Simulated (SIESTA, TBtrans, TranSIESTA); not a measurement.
# 1,2-ethanediamine between two Cu chains: electron transport, part 3 of 6

Wanted: T(E) and the current-voltage curve of 1,2-ethanediamine between two Cu chains. The current runs along the third cell vector; the first and last atoms are layers of the leads.

SIESTA 5.4.2, TranSIESTA 5.4.2 and TBtrans 5.4.2; LDA, numerical atomic orbitals (DZP), PseudoDojo norm-conserving files converted to PSML; Green functions with half-infinite leads (the session's first sound run).

So far, transmission at the Fermi level: step 4 (T(E) at 0 V) 0.0169. Also open channels of the lead: step 4 1.000.

**5. The open system under bias, bias 0.25 V**

This step: LDA, numerical atomic orbitals (DZP), PseudoDojo norm-conserving files converted to PSML; open system by non-equilibrium Green functions (TranSIESTA 5.4.2).

The lower lead's level is set to +0.125 eV and the upper one's to -0.125 eV. The run starts from the density of the voltage before, since a large jump in bias often fails to converge.

The input, DEV.fdf:

```
SystemLabel DEV
NumberOfAtoms 24
NumberOfSpecies 4
%block ChemicalSpeciesLabel
  1 29 Cu
  2 7 N
  3 1 H
  4 6 C
%endblock ChemicalSpeciesLabel
LatticeConstant 1.0 Ang
%block LatticeVectors
  9.047603 0.000000 0.000000
  0.000000 9.000000 0.000000
  0.000000 0.000000 32.553994
%endblock LatticeVectors
AtomicCoordinatesFormat Ang
%block AtomicCoordinatesAndAtomicSpecies
  4.523802 4.500000 1.150000 1
  4.523802 4.500000 3.450000 1
  4.523802 4.500000 5.750000 1
  4.523802 4.500000 8.050000 1
  4.523802 4.500000 10.350000 1
  4.523802 4.500000 12.650000 1
  3.857497 4.500000 14.503898 2
  3.250004 5.313600 14.599760 3
  3.250012 3.686393 14.599765 3
  5.488308 5.381605 15.463606 3
  5.488312 3.618414 15.463616 3
  4.847592 4.500009 15.578552 4
  4.200017 4.500018 16.975442 4
  3.559313 5.381623 17.090381 3
  3.559286 3.618433 17.090383 3
  5.797594 3.686398 17.954230 3
  5.797603 5.313607 17.954242 3
  5.190110 4.500005 18.050097 2
  4.523802 4.500000 19.903994 1
  4.523802 4.500000 22.203994 1
  4.523802 4.500000 24.503994 1
  4.523802 4.500000 26.803994 1
  4.523802 4.500000 29.103994 1
  4.523802 4.500000 31.403994 1
%endblock AtomicCoordinatesAndAtomicSpecies
XC.Functional LDA
XC.Authors PW92
PAO.BasisSize DZP
PAO.EnergyShift 0.01 Ry
PAO.SplitNorm 0.15
Mesh.Cutoff 300 Ry
ElectronicTemperature 300 K
Spin non-polarized
MaxSCFIterations 120
SCF.MustConverge true
SCF.DM.Tolerance 0.002
SCF.H.Tolerance 0.03 eV
TS.SCF.DM.Tolerance 0.0001
TS.SCF.H.Tolerance 3.675e-04 Ry
SCF.Mixer.Method Pulay
SCF.Mixer.Weight 0.1
SCF.Mixer.History 4
WriteMullikenPop 1
%block kgrid.MonkhorstPack
  1 0 0 0.0
  0 1 0 0.0
  0 0 5 0.0
%endblock kgrid.MonkhorstPack
%block TS.Elecs
  Left
  Right
%endblock TS.Elecs
%block TS.Elec.Left
  HS ELEC.TSHS
  chemical-potential Left
  semi-inf-direction -A3
  electrode-position 1
  bulk true
  Eta 0.0001 eV
  Out-of-core true
  tbt.Out-of-core false
%endblock TS.Elec.Left
%block TS.Elec.Right
  HS ELEC.TSHS
  chemical-potential Right
  semi-inf-direction +A3
  electrode-position end -1
  bulk true
  Eta 0.0001 eV
  Out-of-core true
  tbt.Out-of-core false
%endblock TS.Elec.Right
%block TS.ChemPots
  Left
  Right
%endblock TS.ChemPots
%block TS.ChemPot.Left
  mu V/2
  contour.eq
    begin
      C-Left
      T-Left
    end
%endblock TS.ChemPot.Left
%block TS.Contour.C-Left
  part circle
  from -130.0 eV + V/2 to -10 kT + V/2
  points 40
  method g-legendre
%endblock TS.Contour.C-Left
%block TS.Contour.T-Left
  part tail
  from prev to inf
  points 10
  method g-fermi
%endblock TS.Contour.T-Left
%block TS.ChemPot.Right
  mu -V/2
  contour.eq
    begin
      C-Right
      T-Right
    end
%endblock TS.ChemPot.Right
%block TS.Contour.C-Right
  part circle
  from -130.0 eV - V/2 to -10 kT - V/2
  points 40
  method g-legendre
%endblock TS.Contour.C-Right
%block TS.Contour.T-Right
  part tail
  from prev to inf
  points 10
  method g-fermi
%endblock TS.Contour.T-Right
TS.Elecs.Neglect.Principal true
TS.Contours.Eq.Pole 2.5 eV
%block TS.Contours.nEq
  neq
%endblock TS.Contours.nEq
%block TS.Contour.nEq.neq
  part line
  from -|V|/2 - 5 kT to |V|/2 + 5 kT
  delta 0.02 eV
  method mid-rule
%endblock TS.Contour.nEq.neq
SaveElectrostaticPotential true
DM.UseSaveDM true
SolutionMethod transiesta
TS.Voltage 0.25 eV
TS.SCF.dQ.Converge false
TS.Contours.nEq.Eta 0.005 eV
```

Command:

```console
OMP_NUM_THREADS=1 mpirun -n 4 siesta DEV.fdf > main.scf0.25.out
```

The program printed:

```text
[set-up: chosen lines alone; mixer, timer, moment and ruler lines and repeats of a warning are left out throughout]
                           *  WELCOME TO SIESTA  *
reinit: Reading from file DEV.fdf
reinit: System Label: DEV
Semicore shell(s) with  8 electrons included in the valence for Cu
# WARNING: This information might be incomplete!
siesta: System type = chain
initatomlists: Number of atoms, orbitals, and projectors:     24   320   288
redata: Spin configuration                          = none
redata: Mesh Cutoff                                 =   300.0000 Ry
redata: Max. number of SCF Iter                     =      120
Total number of electrons:   254.000000
siesta: k-grid: Number of k-points = 3
ts: Voltage                                         =    0.2500 Volts
ts: Electronic temperature                          =  300.000000 K
ts: Solution method                                 =    BTD
ts:           >> Electrodes <<
ts: >> Left
ts:   Semi-infinite direction for electrode         = negative wrt. E3
ts:   Chemical shift                                =    0.125000 eV
ts:   Electronic temperature                        =  300.000000 K
ts:   Bulk H, S in electrode region                 =    T
ts: >> Right
ts:   Semi-infinite direction for electrode         = positive wrt. E3
ts:   Chemical shift                                =   -0.125000 eV
ts:   Electronic temperature                        =  300.000000 K
ts:   Bulk H, S in electrode region                 =    T
ts:            >> Residual contour <<
ts:    Number of poles                              =   16
ts:    Number of poles                              =   16
ts:          >> Equilibrium contour <<
ts:         >> non-Equilibrium contour <<
 Left principal cell is perfect!
 Right principal cell is perfect!
Attempting to read DM, EDM from TSDE file... Succeeded...
                     *  WELCOME TO TRANSIESTA  *
InitMesh: MESH = 96 x 96 x 360 = 3317760
InitMesh: Mesh cutoff (required, used) =   300.000   311.155 Ry
[...]
transiesta: Charge distribution, target =    254.00000
Total charge                  [Q]  :    254.03184
Device                        [D]  :    101.49330
Left                          [E1] :    75.63244
Left                 / device [C1] :     0.41917
Right                         [E2] :    75.63246
Right                / device [C2] :     0.41918
Other                         [O]  :      0.43529
Excess charge                [dQ]  :  3.18367E-02
ts-q:         D        E1        C1        E2        C2         dQ
ts-q:   101.423    75.632     0.431    75.632     0.410 -0.358E-01
[...]
iscf     Eharris(eV)        E_KS(eV)     FreeEng(eV)     dDmax    Ef(eV) dHmax(eV)
ts-scf:    1   -74501.299503   -74502.117072   -74502.117072  0.044539 -4.338962  3.203613
ts-q:   101.550    75.632     0.413    75.632     0.435  0.979E-01
ts-scf:    2   -74503.105051   -74502.913070   -74502.913070  0.075855 -4.338962  2.779000
ts-q:   101.551    75.632     0.420    75.632     0.420  0.915E-01
ts-scf:    3   -74502.767788   -74502.901377   -74502.901377  0.034670 -4.338962  1.057199
ts-q:   101.548    75.632     0.420    75.632     0.420  0.887E-01
ts-scf:    4   -74502.869249   -74502.886268   -74502.886268  0.005601 -4.338962  1.027331
ts-q:   101.506    75.632     0.420    75.632     0.418  0.440E-01
ts-scf:    5   -74502.390169   -74502.658738   -74502.658738  0.009068 -4.338962  0.309788
ts-q:   101.501    75.632     0.419    75.632     0.419  0.393E-01
ts-scf:    6   -74502.660685   -74502.661844   -74502.661844  0.004154 -4.338962  0.099012
ts-q:   101.492    75.632     0.419    75.632     0.419  0.301E-01
ts-scf:    7   -74502.567022   -74502.618197   -74502.618197  0.001595 -4.338962  0.035805
ts-q:   101.494    75.632     0.419    75.632     0.419  0.324E-01
ts-scf:    8   -74502.643627   -74502.630001   -74502.630001  0.001222 -4.338962  0.016389
ts-q:   101.493    75.632     0.419    75.632     0.419  0.317E-01
ts-scf:    9   -74502.625029   -74502.627773   -74502.627773  0.001192 -4.338962  0.003487
ts-q:   101.493    75.632     0.419    75.632     0.419  0.317E-01
ts-scf:   10   -74502.630937   -74502.629369   -74502.629369  0.001350 -4.338962  0.002301
ts-q:   101.493    75.632     0.419    75.632     0.419  0.317E-01
ts-scf:   11   -74502.629145   -74502.629257   -74502.629257  0.000931 -4.338962  0.001485
ts-q:   101.493    75.632     0.419    75.632     0.419  0.317E-01
ts-scf:   12   -74502.628700   -74502.628993   -74502.628993  0.000364 -4.338962  0.001037
ts-q:   101.493    75.632     0.419    75.632     0.419  0.317E-01
ts-scf:   13   -74502.628721   -74502.628854   -74502.628854  0.000043 -4.338962  0.000729
SCF Convergence by DM+H criterion
max |DM_out - DM_in|         :     0.0000430224
max |H_out - H_in|      (eV) :     0.0007294124
     Q(TS) - Q(dev)          :     0.0316755525
SCF cycle converged after 13 iterations
[...]
siesta: E_KS(eV) =           -62824.9653
[...]
Max    1.098612    constrained
[...]
Max    1.098612    constrained
[...]
transiesta: Charge distribution, target =    254.00000
Total charge                  [Q]  :    254.03168
Device                        [D]  :    101.49312
Left                          [E1] :    75.63244
Left                 / device [C1] :     0.41939
Right                         [E2] :    75.63246
Right                / device [C2] :     0.41897
Other                         [O]  :      0.43529
Excess charge                [dQ]  :  3.16756E-02
[...]
siesta: Final energy (eV):
siesta:  Band Struct. =   -9018.768972
siesta:       Kinetic =   29275.038669
siesta:       Hartree =   54094.220755
siesta:         Edftu =       0.000000
siesta:       Eso     =       0.000000
siesta:    Ext. field =       0.000000
siesta:         Exch. =   -7293.030007
siesta:         Corr. =    -581.462698
siesta:     Bulk bias =       0.000000
siesta:   Exch.-corr. =   -7874.492705
siesta:  Ion-electron = -138253.896409
siesta:       Ion-ion =     -65.835575
siesta:       Ekinion =       0.000000
siesta: D3 dispersion =       0.000000
siesta:         Total =  -62824.965265
ts:         E-dN  =       0.528703
ts:     Band Stru =   -3302.483620
ts:       Kinetic =   10244.527845
ts:      Ion-elec = -130901.049174
ts:         Total =  -74502.628854
siesta:         Fermi =      -4.338962
siesta: Atomic forces (eV/Ang):
siesta:      1   -0.019490   -0.000000   -0.021319
siesta:      2   -0.020655   -0.000000   -0.112376
siesta:      3    0.017572    0.000000    0.278068
siesta:      4    0.073762    0.000000    0.368948
siesta:      5   -0.048393    0.000000   -0.431649
siesta:      6   -0.269867   -0.000001   -0.765962
siesta:      7    1.098612   -0.000034   -0.536014
siesta:      8   -0.523593    0.780078   -0.107962
siesta:      9   -0.523548   -0.780037   -0.107958
siesta:     10    0.526894    0.674345   -0.162204
siesta:     11    0.526882   -0.674338   -0.162184
siesta:     12   -1.082581   -0.000009    0.665150
siesta:     13    1.061500   -0.000007   -0.678906
siesta:     14   -0.524790    0.671286    0.157768
siesta:     15   -0.524800   -0.671285    0.157763
siesta:     16    0.523690   -0.771510    0.095226
siesta:     17    0.523694    0.771491    0.095235
siesta:     18   -1.092156    0.000017    0.607630
siesta:     19    0.275346    0.000002    0.726059
siesta:     20    0.055024    0.000000    0.416722
siesta:     21   -0.076170   -0.000001   -0.277904
siesta:     22   -0.017406   -0.000000   -0.262943
siesta:     23    0.020972    0.000000    0.125428
siesta:     24    0.019455    0.000000   -0.155911
siesta: ----------------------------------------
siesta:    Tot   -0.000046    0.000001   -0.089293
[...]
WARNING: BASIS_ENTHALPY and BASIS_HARRIS_ENTHALPY files are deprecated. They will be removed in future releases.
[...]
Mulliken Atomic Populations:
Atom #   charge [q] valence [e]  Species
     1    -0.003989   19.003989  Cu
     2    -0.010193   19.010193  Cu
     3    -0.019385   19.019385  Cu
     4    -0.026213   19.026213  Cu
     5    -0.122297   19.122297  Cu
     6    -0.029575   19.029575  Cu
     7     0.312232    4.687768  N
     8    -0.086617    1.086617  H
     9    -0.086616    1.086616  H
    10    -0.151154    1.151154  H
    11    -0.151154    1.151154  H
    12     0.348669    3.651331  C
    13     0.348638    3.651362  C
    14    -0.151070    1.151070  H
    15    -0.151071    1.151071  H
    16    -0.085092    1.085092  H
    17    -0.085092    1.085092  H
    18     0.311536    4.688464  N
    19    -0.016116   19.016116  Cu
    20    -0.117526   19.117526  Cu
    21    -0.026059   19.026059  Cu
    22    -0.019347   19.019347  Cu
    23    -0.010178   19.010178  Cu
    24    -0.004005   19.004005  Cu
--------------------
 Total    -0.031676
[...]
dhscf: Vacuum level (max, mean) =    0.217612   -0.585802 eV
[...]
Job completed
Job completed
```

The job ended after 23 s (4 MPI ranks of Intel Xeon Platinum 8375C at 2.90GHz (Ice Lake), shared host; peak memory 1.1 GiB).

Numbers from this step:

* excess charge of the open region: 0.0317 e

Electrostatic, mean over the points within 1.5 Å of the atoms' projections. The potential energy less that at 0 V, bias 0.25 V by z:

z (Å), potential energy less that at 0 V, bias 0.25 V (eV) and a bar from the least value:
```
        0      0.125 ##############################
        1      0.123 ##############################
        2      0.122 ##############################
        3      0.120 #############################
        4      0.119 #############################
        5      0.117 #############################
        6      0.116 #############################
        7      0.116 #############################
        8      0.117 #############################
        9      0.116 #############################
       10      0.112 ############################
       11      0.112 ############################
       12      0.106 ############################
       13      0.088 ##########################
       14      0.061 ######################
       15      0.034 ###################
       16      0.009 ################
       17     -0.020 #############
       18     -0.044 ##########
       19     -0.073 ######
       20     -0.096 ###
       21     -0.109 ##
       22     -0.111 ##
       23     -0.113 #
       24     -0.117 #
       25     -0.117 #
       26     -0.116 #
       27     -0.117 #
       28     -0.118 #
       29     -0.120 #
       30     -0.121 
       31     -0.123 
       32     -0.125
```

The open region is not held to a fixed charge; it ends 0.032 electron over neutrality, which can shift levels.

**6. Transmission and current under bias, bias 0.25 V**

This step: LDA, numerical atomic orbitals (DZP), PseudoDojo norm-conserving files converted to PSML; open system by non-equilibrium Green functions (TBtrans 5.4.2).

The transmission is formed anew from the Hamiltonian under bias, and the current is its integral weighted by the difference of the leads' Fermi functions.

The input, TBT.fdf:

```
TS.Voltage 0.25 eV
%block TBT.k
  1 0 0 0.0
  0 1 0 0.0
  0 0 1 0.0
%endblock TBT.k
%block TBT.Contour.line
  from -2.0125 eV to 2.0125 eV
  delta 0.025 eV
  method mid-rule
%endblock TBT.Contour.line
TBT.T.Bulk true
TBT.DOS.Gf true
TBT.T.Eig 3
TBT.Elecs.Eta 0.0001 eV
TBT.DOS.A true
TBT.Current.Orb true
%include DEV.fdf
```

Command:

```console
OMP_NUM_THREADS=1 mpirun -n 4 tbtrans TBT.fdf > main.tbt0.25.out
```

The program printed:

```text
[set-up: chosen lines alone; mixer, timer, moment and ruler lines and repeats of a warning are left out throughout]
                           *  WELCOME TO TBtrans  *
reinit: Reading from file TBT.fdf
reinit: System Label: DEV
tbt: Number of transport k-points = 1
tbt: Electronic temperature (reference)             =  300.0000 K
tbt: Voltage                                        =    0.2500 Volts
tbt:           >> Electrodes <<
tbt: >> Left
tbt:   Chemical shift                               =    0.125000 eV
tbt:   Electronic temperature                       =  300.000000 K
tbt:   Electrode self-energy imaginary Eta          =  0.1000E-03 eV
tbt: >> Right
tbt:   Chemical shift                               =   -0.125000 eV
tbt:   Electronic temperature                       =  300.000000 K
tbt:   Electrode self-energy imaginary Eta          =  0.1000E-03 eV
ts:              >> TBtrans contour <<
 Left principal cell is perfect!
 Right principal cell is perfect!
Region (16): [A]-device
  [ 5 -- 20 ]
  [ 1 -- 4 ]
  [ 5 -- 6 ]
  [ 21 -- 24 ]
  [ 19 -- 20 ]
Region (4): [TRI] device region
tbt: [memory] sum of electrode and sparse: 1.521 MB
tbt: Estimated file size of DEV.TBT.nc: 11.586 MB
[...]
Currents (ensure entire Fermi function window):
Left -> Right, V [V] / I [A]: 0.250000     V / 0.149074E-06 A
Left -> Right, V [V] / P [W]: 0.250000     V / -.194159E-07 W
```

It took 4.3 s on 4 MPI ranks; peak memory 0.22 GiB.

Numbers from this step:

```
transmission at the Fermi level : 0.01429
current                         : 2.98e-7 A, both spins
```

One spin; bias 0.25 V. Transmission against energy, zero at the mean Fermi level:

| energy (eV) | transmission |
| --- | --- |
| -2.000 | 0.00306 |
| -1.800 | 0.0458 |
| -1.775 | 0.0505 |
| -1.650 | 0.125 |
| -1.600 | 0.0629 |
| -1.400 | 0.0152 |
| -1.200 | 0.0246 |
| -1.175 | 0.0285 |
| -1.000 | 0.0220 |
| -0.800 | 0.0185 |
| -0.600 | 0.0179 |
| -0.400 | 0.0183 |
| -0.200 | 0.0205 |
| 0.000 | 0.0143 |
| 0.200 | 0.0131 |
| 0.400 | 0.0115 |
| 0.600 | 0.0108 |
| 0.800 | 0.0106 |
| 1.000 | 0.0108 |
| 1.200 | 0.0116 |
| 1.400 | 0.0130 |
| 1.600 | 0.0154 |
| 1.800 | 0.0197 |
| 2.000 | 0.0277 |

The current is 0.298 μA for both spins, so I/V is 0.0154 G0. TBtrans prints one spin, half of that. By hand: Landauer's sum over the window from -0.125 to 0.125 eV: T at five even points is 0.0171, 0.0157, 0.0143, 0.0156, 0.0142, Simpson's rule gives a mean of 0.0154, and I ≈ 77.48 µS × 0.0154 × 0.25 V = 0.299 μA, with sharp Fermi edges.

**7. The open system under bias, bias 0.5 V**

This step: LDA, numerical atomic orbitals (DZP), PseudoDojo norm-conserving files converted to PSML; open system by non-equilibrium Green functions (TranSIESTA 5.4.2).

The bias moves on to 0.5 V from the last converged density.

Edit DEV.fdf of step 5 so:

```diff
@@ -147,3 +147,3 @@
 SolutionMethod transiesta
-TS.Voltage 0.25 eV
+TS.Voltage 0.5 eV
 TS.SCF.dQ.Converge false
```

Command:

```console
OMP_NUM_THREADS=1 mpirun -n 4 siesta DEV.fdf > main.scf0.5.out
```

The program printed:

```text
[...]
initatomlists: Number of atoms, orbitals, and projectors:     24   320   288
siesta: k-grid: Number of k-points = 3
ts: Voltage                                         =    0.5000 Volts
Attempting to read DM, EDM from TSDE file... Succeeded...
InitMesh: MESH = 96 x 96 x 360 = 3317760
[...]
iscf     Eharris(eV)        E_KS(eV)     FreeEng(eV)     dDmax    Ef(eV) dHmax(eV)
[...]
ts-scf:    8   -74502.637385   -74502.623076   -74502.623076  0.000679 -4.338962  0.016828
ts-q:   101.493    75.632     0.420    75.632     0.419  0.320E-01
[...]
ts-q:   101.493    75.632     0.420    75.632     0.419  0.319E-01
ts-scf:   11   -74502.622469   -74502.622584   -74502.622584  0.000079 -4.338962  0.001497
[...]
SCF Convergence by DM+H criterion
max |DM_out - DM_in|         :     0.0000790427
max |H_out - H_in|      (eV) :     0.0014972598
     Q(TS) - Q(dev)          :     0.0319026987
SCF cycle converged after 11 iterations
Total charge                  [Q]  :    254.03190
Excess charge                [dQ]  :  3.19027E-02
siesta:         Total =  -62824.958994
siesta:         Fermi =      -4.338962
dhscf: Vacuum level (max, mean) =    0.342612   -0.585159 eV
Job completed
```

The job ended after 27 s (4 MPI ranks; peak memory 1.2 GiB).

Electrostatic, mean over the points within 1.5 Å of the atoms' projections. Potential energy less that at 0 V, bias 0.5 V against z:

```
z (Å)  potential energy less that at 0 V, bias 0.5 V (eV)
    0                                               0.250
    1                                               0.247
    2                                               0.243
    3                                               0.240
    4                                               0.237
    5                                               0.234
    6                                               0.233
    7                                               0.232
    8                                               0.235
    9                                               0.233
   10                                               0.225
   11                                               0.223
   12                                               0.211
   13                                               0.176
   14                                               0.124
   15                                              0.0703
   16                                              0.0192
   17                                             -0.0388
   18                                             -0.0877
   19                                              -0.145
   20                                              -0.191
   21                                              -0.219
   22                                              -0.223
   23                                              -0.227
   24                                              -0.233
   25                                              -0.233
   26                                              -0.232
   27                                              -0.234
   28                                              -0.236
   29                                              -0.239
   30                                              -0.243
   31                                              -0.246
   32                                              -0.250
```

The open region is not held to a fixed charge; it ends 0.032 electron over neutrality, which can shift levels.

(Continued in part 4 of 6.)

[Logs are printed without paths, hosts, clocks, repeated set-up lines and the standing remarks that a program may print on its own settings, such as how far it seeks lower states.]

[Hosts, paths, dates, database ids (printed as entryN), source tags and the programs' standing remarks are cut or masked in the printed files.]

[The hand estimate by Mott's formula is printed only where it lies within 25 % of the full integral.]
